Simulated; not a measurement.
# A low-energy model for K2NbCl4 (started from the K2NiF4 type) (I4/mmm): bands, U and J

How strongly is the local Coulomb interaction screened in K2NbCl4 (started from the K2NiF4 type) (I4/mmm)?

Method: non-magnetic LDA, then constrained RPA, plane waves, PAW.

The structure was built from a prototype and need not be the compound's stable phase.

## (1) The structure

The structure is tetragonal, space group I4/mmm (No. 139). Conventional cell: a = 4.741 Å, b = 4.741 Å, c = 15.355 Å, α = 90.00°, β = 90.00°, γ = 90.00°. Nearest to K lie 9 Cl at 2.96 to 3.37 Å. Nb has 6 Cl at 2.37 to 2.54 Å nearest. Nearest to Cl lie 2 Nb at 2.37 Å and 4 K at 3.21 Å. Cl has 1 Nb at 2.54 Å and 5 K at 2.96 to 3.37 Å nearest. Farther neighbours and most contacts between anions are not listed.

The structure was relaxed with LDA. The structure type comes from a generator and need not be one that this composition takes. The structure was generated from a model, not taken from a measurement. The runs that relaxed it are not among those shown. The program's search for lower electronic states was switched off, so nothing shows that the state found is the lowest. The default PAW set here is soft_2. Its files were made with PBE.

## (2) LDA bands and orbital weights

This step: DFT, LDA, plane waves, PAW.

Contents of input.yaml:

```yaml
crystal:
  lattice:
    - [2.37064093, -2.37064093, 7.67745525]
    - [-2.37064093, 2.37064093, 7.67745525]
    - [-2.37064093, -2.37064093, -7.67745525]
  atoms:
    - { symbol: K, position: [0.3587212073, 0.3587212073, 0.0] }
    - { symbol: K, position: [0.6412787927, 0.6412787927, 0.0] }
    - { symbol: Nb, position: [0.0, 0.0, 0.0] }
    - { symbol: Cl, position: [0.0, 0.5, 0.5] }
    - { symbol: Cl, position: [0.5, 0.0, 0.5] }
    - { symbol: Cl, position: [0.1657031204, 0.1657031204, 0.0] }
    - { symbol: Cl, position: [0.8342968796, 0.8342968796, 0.0] }
kpoints:
  mp_grid: { grid: [8, 8, 8] }
  band_path:
    path:
      - [[0.0, 0.0, 0.0], [0.0, 0.0, 0.5], [0.25, 0.25, 0.25], [0.0, 0.5, 0.0], [0.0, 0.0, 0.0], [0.5, 0.5, -0.5], [0.27295684, 0.72704316, -0.27295684]]
      - [[-0.27295684, 0.27295684, 0.27295684], [0.0, 0.0, 0.0]]
      - [[0.0, 0.0, 0.5], [-0.04591368, 0.04591368, 0.5]]
      - [[0.5, 0.5, -0.04591368], [0.5, 0.5, -0.5]]
    npoints: 10
hamiltonian:
  xc: lda
scf:
  occupations: { method: gaussian, width: 0.08 }
  n_extra_bands: 19
  max_iter: 150
  lower_state_search: "off"
output:
  eigenvalues: true
  forces: true
  stress: true
  fatbands: true
  write_density: true
  write_potential: true
  elf: true
  volumetric_format: npy
```

On the command line:

```bash
> dft run input.yaml --threads 4 --pin off --max-ram 14745MiB --backend cpu --events-out ev --progress --plain --runs-dir out
```

Numbers of over 12 decimals in the logs are rounded to 6 here.

What it wrote:

```text
basis.fft_grid_basis auto: the FFT boxes are laid along the combinations [[1, -1, 0], [0, 1, 0], [1, 0, 1]] of the cell's own vectors, 6.705, 8.378 and 4.741 Å long. The dense box has 45×60×32 points. Along the cell's own vectors, as sized, it would have 60×60×60, 2.50 times as many. Of the 16 symmetry operations that the crystal satisfies within crystal.symmetry.tolerance (time reversal apart; of a slab, those that  [...]
scf.n_extra_bands = 19 over 30 filled bands (N_el = 59.0): the run solves 49 bands
Engine: dft, aarch64-unknown-linux-gnu
Pseudopotentials: kind: paw
Pseudopotential: K, paw, valence charge 9, recommended cutoff 420 eV (normal), K.paw
Pseudopotential: Nb, paw, valence charge 13, recommended cutoff 420 eV (normal), Nb.paw
Pseudopotential: Cl, paw, valence charge 7, recommended cutoff 420 eV (normal), Cl.paw
Functional definition: SPW92
  exchange = slater_x
  correlation = pw_c
Crystal: 7 atoms, lattice volume = 172.587 Å³
Basis set: ecut = 420 eV, 3321 PW (Γ), FFT grids on a1−a2, a2, a1+a3
Bands: 49, of which v1, the nominal top of the filled ones, is band 30 counted from 1 (29 counted from 0)
Symmetry: 16 space group operations
Space group: I4/mmm (ITA 139), of the structure as read, at distance tolerance 5.6e-5 Å
k-points: 59 of 512
Non-local potential: K, projectors of the file, l = 0: 3, l = 1: 2, l = 2: 2
Non-local potential: Nb, projectors of the file, l = 0: 3, l = 1: 2, l = 2: 2, l = 3: 1
Non-local potential: Cl, projectors of the file, l = 0: 2, l = 1: 2, l = 2: 2
PAW form: soft (Blöchl's): semilocal exchange-correlation on the pseudo side does not see the compensation charge
PAW frozen core: K, regenerated for the run's functional, and the local potential with it (the file was generated under x = pbe(κ = 0.804, μ = 0.219515), c = pbe(β = 0.066725))
PAW frozen core: Nb, regenerated for the run's functional, and the local potential with it (the file was generated under x = pbe(κ = 0.804, μ = 0.219515), c = pbe(β = 0.066725))
PAW frozen core: Cl, regenerated for the run's functional, and the local potential with it (the file was generated under x = pbe(κ = 0.804, μ = 0.219515), c = pbe(β = 0.066725))
PAW one-centre angular grid: K, 110 points (default); XC on 64 Gauss nodes
PAW one-centre angular grid: Nb, 590 points (default); XC on 64 Gauss nodes
PAW one-centre angular grid: Cl, 110 points (default); XC on 64 Gauss nodes
Initial density: superposition of atomic densities (neutral atoms: chi_scale 0, normalization atom), corrected by the library's trained network
Initial wavefunctions: pseudopotential atomic-orbital guess
Functional: x = slater, c = lda
SCF iter   1: F=—  HF=-11621.303899 eV  |F-HF|=—  |Δ(HF+E_count)|=         —  Δρ=7.68e-3  dr2=6.77e-2  ethr=1.77e-3  ⟨swp⟩=6.6  Hψ=13829  notcnv=0  defer=355
preconditioner: auto → LDOS  [metal: Δε(μ)=0.013 eV  Ē_g=14.288 eV  σ=0.080 eV  W_gap=0.09  n_scr=32 (ndim 8)  ℏωp=19.4 eV  f_vac=0.080  D(μ)=6.07/eV (n_scr^D=50)  β→1.0]
SCF iter   2: F=—  HF=-11621.286493 eV  |F-HF|=—  |Δ(HF+E_count)|=   1.74e-2  Δρ=3.63e-3  dr2=1.37e-2  ethr=1.15e-4  ⟨swp⟩=2.0  Hψ=5035  notcnv=0  defer=611
SCF iter   3: F=—  HF=-11621.283023 eV  |F-HF|=—  |Δ(HF+E_count)|=   3.47e-3  Δρ=1.43e-3  dr2=2.42e-3  ethr=2.32e-5  ⟨swp⟩=2.1  Hψ=3883  notcnv=0  defer=611
SCF iter   4: F=—  HF=-11621.282326 eV  |F-HF|=—  |Δ(HF+E_count)|=   6.97e-4  Δρ=3.10e-4  dr2=1.60e-4  ethr=4.09e-6  ⟨swp⟩=2.5  Hψ=3912  notcnv=0  defer=611
SCF iter   5: F=—  HF=-11621.282284 eV  |F-HF|=—  |Δ(HF+E_count)|=   4.23e-5  Δρ=7.90e-5  dr2=2.06e-5  ethr=2.71e-7  ⟨swp⟩=2.3  Hψ=3638  notcnv=0  defer=611
SCF iter   6: F=—  HF=-11621.282481 eV  |F-HF|=—  |Δ(HF+E_count)|=   1.97e-4  Δρ=4.05e-5  dr2=7.68e-6  ethr=3.49e-8  ⟨swp⟩=2.0  Hψ=2708  notcnv=0  defer=609
SCF iter   7: F=—  HF=-11621.282479 eV  |F-HF|=—  |Δ(HF+E_count)|=   1.36e-6  Δρ=2.59e-5  dr2=2.14e-6  ethr=1.30e-8  ⟨swp⟩=2.0  Hψ=2482  notcnv=0  defer=609
SCF iter   8: F=—  HF=-11621.282479 eV  |F-HF|=—  |Δ(HF+E_count)|=   4.75e-7  Δρ=1.04e-5  dr2=2.70e-7  ethr=3.62e-9  ⟨swp⟩=2.2  Hψ=2975  notcnv=0  defer=609
SCF iter   9: F=-11621.282479 eV  HF=-11621.282479 eV  |F-HF|=4.52e-8  |Δ(HF+E_count)|=   5.20e-8  Δρ=4.32e-6  dr2=5.41e-8  ethr=1.69e-10  ⟨swp⟩=16.5  Hψ=20645  notcnv=0
SCF 1 converged in 9 iterations: F = -11621.282479 eV  dr2 = 5.41e-8
  greatest PAW one-centre occupation: 0.997 electrons in one spin orbital (limit 2), on the Nb atom at site 2 (counted from 0), in its partial waves of l = 0
NSCF: frozen V_eff on 94 k-points
SCF converged after 9 iterations
Free energy (F): -11621.282479 eV
Harris-Foulkes:  -11621.282479 eV  (|F-HF|=4.52e-8)
Internal energy: -11621.260406 eV  (E = F + TS)
E sigma→0 (E₀):  -11621.271442 eV
Entropy (-TS):   -0.022073 eV (-3.153 meV/atom)
Fermi energy:    7.387584 eV
--- Per-component energies (eV) ---
  E_band       = -448.548035
  E_kinetic    = 1554.187174
  E_local      = -3714.418140  (includes V_loc(G=0)·N_el)
  E_nonlocal   = 278.137582
  E_hartree    = 1313.463104
  E_xc         = -865.640395
  E_vxc        = -1027.700592  (∫ρ·V_xc dr)
  E_paw        = -6952.519978  (= ΣΔE_a)
  E_vpaw       = -165.682567  (= ΣTr[D̂ρ^β])
  E_aug_tail   = 0.000391  (compensation charges beyond the density's cutoff)
  E_ewald      = -3236.172805
  E_core_change = 1.702661  (= ΣΔE_core)
  E_smearing   = -0.022073  (= −TS)
  E_closure    = 0.000000  (closes the sum)
  Σ components = -11621.282479   (vs F -11621.282479, Δ=0.00e0)
--- Forces (eV/Å), atoms counted from 1 ---
  atom   1  K      0.00000000    -0.00000000    -0.03120950
  atom   2  K      0.00000000     0.00000000     0.03120950
  atom   3  Nb     0.00000000     0.00000000    -0.00000000
  atom   4  Cl     0.00000000    -0.00000000     0.00000000
  atom   5  Cl    -0.00000000     0.00000000    -0.00000000
  atom   6  Cl     0.00000000    -0.00000000    -0.02761393
  atom   7  Cl    -0.00000000     0.00000000     0.02761393
  max |Σ_I F_I| component: 6.94e-18 eV/Å
--- Stress (GPa, compression-positive) ---
        0.044601      -0.000000       0.000000
       -0.000000       0.044601       0.000000
        0.000000       0.000000      -0.048352
  P = ⅓ Tr σ = 0.0136 GPa (0.136 kbar)
--- Band table (eV; the first three rows and the last of 59) ---
  k-point 0: bands = [... 26 lower, 3.0367, 3.0367, 5.6296, 6.6103, 6.6103, 7.7644, 8.1455, 9.0300, ... 15 higher]
  k-point 1: bands = [... 26 lower, 2.9072, 2.9619, 6.1584, 6.8017, 6.8199, 8.4386, 8.4746, 9.4884, ... 15 higher]
  k-point 2: bands = [... 26 lower, 2.8499, 2.9247, 7.1697, 7.3424, 7.3659, 9.1408, 10.0321, 10.3765, ... 15 higher]
  k-point 58: bands = [... 26 lower, 2.7921, 2.7921, 5.6311, 6.7889, 6.7889, 7.7611, 8.8405, 9.3850, ... 15 higher]
```

It took 18 s on 4 threads of Arm Neoverse V1, shared host; peak memory 0.84 GiB.

This step gave:

| Quantity | Value |
| --- | --- |
| pressure | 0.01362 GPa |

Electronic bands along the path, in eV, zero at the Fermi level:

```tsv
point	band 26	band 27	band 28	band 29	band 30	band 31	band 32	band 33
Γ	-4.44	-4.35	-4.35	-1.76	-0.78	-0.78	0.38	0.76
halfway	-4.64	-4.54	-4.46	-0.22	-0.05	-0.02	1.75	2.64
X	-4.63	-4.56	-4.17	0.89	1.04	1.31	2.49	2.99
halfway	-4.56	-4.47	-4.21	0.91	1.02	1.32	2.42	3.08
P	-4.56	-4.31	-4.31	0.96	0.96	1.32	2.36	3.34
halfway	-4.82	-4.46	-4.34	0.02	0.65	0.91	2.17	3.44
N	-4.69	-4.55	-4.40	-0.59	0.33	0.86	0.96	2.71
halfway	-4.69	-4.47	-4.45	-0.76	-0.69	-0.08	0.85	1.63
Γ	-4.44	-4.35	-4.35	-1.76	-0.78	-0.78	0.38	0.76
halfway	-4.68	-4.45	-4.45	-1.76	-0.69	-0.69	0.38	1.14
M	-4.80	-4.60	-4.60	-1.76	-0.60	-0.60	0.37	1.45
halfway	-4.84	-4.60	-4.34	-0.90	-0.58	-0.13	0.85	2.27
S	-4.88	-4.57	-4.32	-0.58	0.28	0.83	0.95	2.71
jump to S0	-4.88	-4.57	-4.32	-0.58	0.28	0.83	0.95	2.71
halfway	-4.65	-4.54	-4.44	-0.69	-0.61	0.03	0.86	1.66
Γ	-4.44	-4.35	-4.35	-1.76	-0.78	-0.78	0.38	0.76
jump to X	-4.63	-4.56	-4.17	0.89	1.04	1.31	2.49	2.99
halfway	-4.62	-4.57	-4.17	0.87	1.03	1.29	2.49	3.00
R	-4.61	-4.60	-4.18	0.82	1.00	1.23	2.49	3.02
jump to G	-4.61	-4.60	-4.18	0.82	1.00	1.23	2.49	3.02
halfway	-4.77	-4.41	-4.36	-0.41	-0.23	0.03	2.23	2.28
M	-4.80	-4.60	-4.60	-1.76	-0.60	-0.60	0.37	1.45
```

Of the projections kept (Nb 4d, Cl 3p), the largest for each band there; the rest of the weight can lie on other orbitals:

```tsv
point	band 26	band 27	band 28	band 29	band 30	band 31	band 32	band 33
Γ	Cl 3p 0.98	Cl 3p 0.99	Cl 3p 0.99	Nb 4d 0.94	Nb 4d 0.83	Nb 4d 0.83	Nb 4d 0.73	Nb 4d 0.26
X	Cl 3p 0.98	Cl 3p 1.00	Cl 3p 1.00	Nb 4d 0.74	Nb 4d 0.78	Nb 4d 0.73	Nb 4d 0.56	-
P	Cl 3p 1.00	Cl 3p 0.99	Cl 3p 0.99	Nb 4d 0.75	Nb 4d 0.75	Nb 4d 0.73	Nb 4d 0.45	Nb 4d 0.02
N	Cl 3p 0.98	Cl 3p 0.99	Cl 3p 0.96	Nb 4d 0.84	Nb 4d 0.79	Nb 4d 0.75	Nb 4d 0.70	Nb 4d 0.39
Γ	Cl 3p 0.98	Cl 3p 0.99	Cl 3p 0.99	Nb 4d 0.94	Nb 4d 0.83	Nb 4d 0.83	Nb 4d 0.73	Nb 4d 0.26
M	Cl 3p 0.86	Cl 3p 0.99	Cl 3p 0.99	Nb 4d 0.94	Nb 4d 0.83	Nb 4d 0.83	Nb 4d 0.72	Nb 4d 0.65
```

Electrostatic potential energy in the ac plane of the conventional cell at fractional y = 0.000, with atoms of K and Nb and Cl within 0.2 Å of it. With pseudopotentials it is smooth inside the atoms' cores, unlike the true potential.

Ten even steps from '_' (-50 eV) to '@' (10 eV), each cell a mean:
```
__..==%%%%++....--##%%**::__
**##%%@@@@@@%%%%@@@@@@@@%%##
**##@@@@@@@@@@@@@@@@@@@@%%##
__::**@@@@@@@@@@@@@@@@%%==__
..--##@@@@@@@@@@@@@@@@%%++::
%%@@@@@@@@@@@@@@@@@@@@@@@@%%
@@@@@@@@@@@@@@@@@@@@@@@@@@@@
==++##@@@@@@@@@@@@@@@@%%**==
__::++%%@@@@@@@@@@@@@@##--..
==++##@@@@@@@@@@@@@@@@%%**==
@@@@@@@@@@%%##**##@@@@@@@@@@
@@@@@@@@%%--____..**@@@@@@@@
@@@@@@@@%%++....--##@@@@@@@@
%%%%@@@@@@@@%%%%%%@@@@@@@@%%
::==##@@@@@@@@@@@@@@@@%%++--
__::++%%@@@@@@@@@@@@@@##--..
++**%%@@@@@@@@@@@@@@@@@@##**
@@@@@@@@@@@@@@@@@@@@@@@@@@@@
##%%@@@@@@@@@@@@@@@@@@@@%%##
__::**@@@@@@@@@@@@@@@@%%==..
..--##@@@@@@@@@@@@@@@@%%++..
##%%@@@@@@@@@@@@@@@@@@@@@@%%
==**%%@@@@%%##**%%@@@@%%##++
____--####--____..**%%**..__
```
Columns run along a (4.7 Å; values clipped at the 3rd and 97th percentile), rows up along c (15.4 Å), edges of the conventional cell, whose origin can differ from the input's. Atoms in or near the plane, at fractional coordinates: K at (0.00, 0.36), K at (0.00, 0.64), Nb at (0.00, 0.00), Cl at (0.50, 0.00), Cl at (0.50, 0.50), Cl at (0.00, 0.17), Cl at (0.00, 0.83).

ELF in the ac plane of the conventional cell at fractional y = 0.000, with atoms of K and Nb and Cl within 0.2 Å of it. It is the smooth field of the valence electrons, not physical close to the nuclei.

Values, 24 rows by 14 columns, each cell a mean:
```
0.55 0.68 0.45 0.20 0.62 0.83 0.73 0.66 0.80 0.78 0.37 0.25 0.63 0.63
0.30 0.29 0.21 0.16 0.32 0.57 0.71 0.74 0.66 0.45 0.21 0.17 0.26 0.30
0.74 0.70 0.59 0.35 0.13 0.09 0.16 0.18 0.12 0.09 0.23 0.48 0.66 0.73
0.52 0.77 0.85 0.74 0.45 0.12 0.02 0.01 0.05 0.26 0.62 0.82 0.84 0.64
0.67 0.82 0.86 0.78 0.54 0.18 0.02 0.01 0.07 0.36 0.68 0.83 0.86 0.75
0.66 0.64 0.58 0.44 0.23 0.06 0.01 0.01 0.02 0.13 0.34 0.52 0.62 0.65
0.25 0.21 0.11 0.05 0.02 0.01 0.01 0.01 0.01 0.01 0.03 0.08 0.16 0.24
0.81 0.79 0.65 0.30 0.04 0.01 0.01 0.01 0.01 0.01 0.13 0.50 0.75 0.80
0.69 0.84 0.84 0.51 0.07 0.01 0.02 0.02 0.01 0.02 0.24 0.73 0.87 0.77
0.82 0.78 0.58 0.20 0.07 0.19 0.30 0.32 0.25 0.11 0.08 0.38 0.71 0.81
0.29 0.19 0.08 0.18 0.51 0.74 0.80 0.81 0.78 0.65 0.34 0.09 0.13 0.25
0.01 0.02 0.15 0.55 0.81 0.84 0.65 0.52 0.78 0.85 0.72 0.33 0.05 0.01
0.02 0.02 0.11 0.48 0.79 0.85 0.74 0.66 0.81 0.84 0.67 0.27 0.04 0.02
0.48 0.36 0.15 0.11 0.36 0.62 0.72 0.74 0.68 0.51 0.21 0.09 0.25 0.43
0.81 0.83 0.71 0.29 0.05 0.09 0.16 0.18 0.13 0.05 0.12 0.53 0.80 0.83
0.71 0.84 0.84 0.51 0.07 0.01 0.01 0.01 0.01 0.02 0.24 0.73 0.86 0.78
0.73 0.67 0.50 0.19 0.02 0.01 0.01 0.01 0.01 0.01 0.08 0.35 0.60 0.71
0.22 0.20 0.14 0.09 0.03 0.01 0.01 0.01 0.01 0.02 0.06 0.11 0.17 0.22
0.78 0.77 0.72 0.58 0.33 0.09 0.01 0.01 0.04 0.20 0.47 0.66 0.75 0.77
0.55 0.79 0.87 0.80 0.56 0.19 0.02 0.01 0.07 0.38 0.71 0.85 0.86 0.67
0.63 0.79 0.82 0.67 0.35 0.09 0.02 0.02 0.04 0.19 0.53 0.77 0.83 0.71
0.61 0.57 0.45 0.25 0.12 0.17 0.29 0.32 0.23 0.13 0.16 0.35 0.52 0.60
0.37 0.37 0.24 0.18 0.43 0.70 0.79 0.80 0.76 0.58 0.27 0.18 0.32 0.38
0.43 0.70 0.47 0.20 0.65 0.82 0.64 0.52 0.76 0.80 0.38 0.26 0.67 0.58
```
Columns run along a (4.7 Å), rows up along c (15.4 Å), edges of the conventional cell, whose origin can differ from the input's. Atoms in or near the plane, at fractional coordinates: K at (0.00, 0.36), K at (0.00, 0.64), Nb at (0.00, 0.00), Cl at (0.50, 0.00), Cl at (0.50, 0.50), Cl at (0.00, 0.17), Cl at (0.00, 0.83).

[end of part 1 of 2]

[Paths, hosts, dates, memory and timing lines, banners, echoed tables and standing remarks are left out of the program output.]

[Logs are printed without paths, hosts, clocks, repeated set-up lines and the standing remarks that a program may print on its own settings, such as how far it seeks lower states.]

[Runs of the session that timed out or met a known fault of the program may be left out.]

[Hosts, paths, dates, database ids (printed as entryN), source tags and the programs' standing remarks are cut or masked in the printed files.]
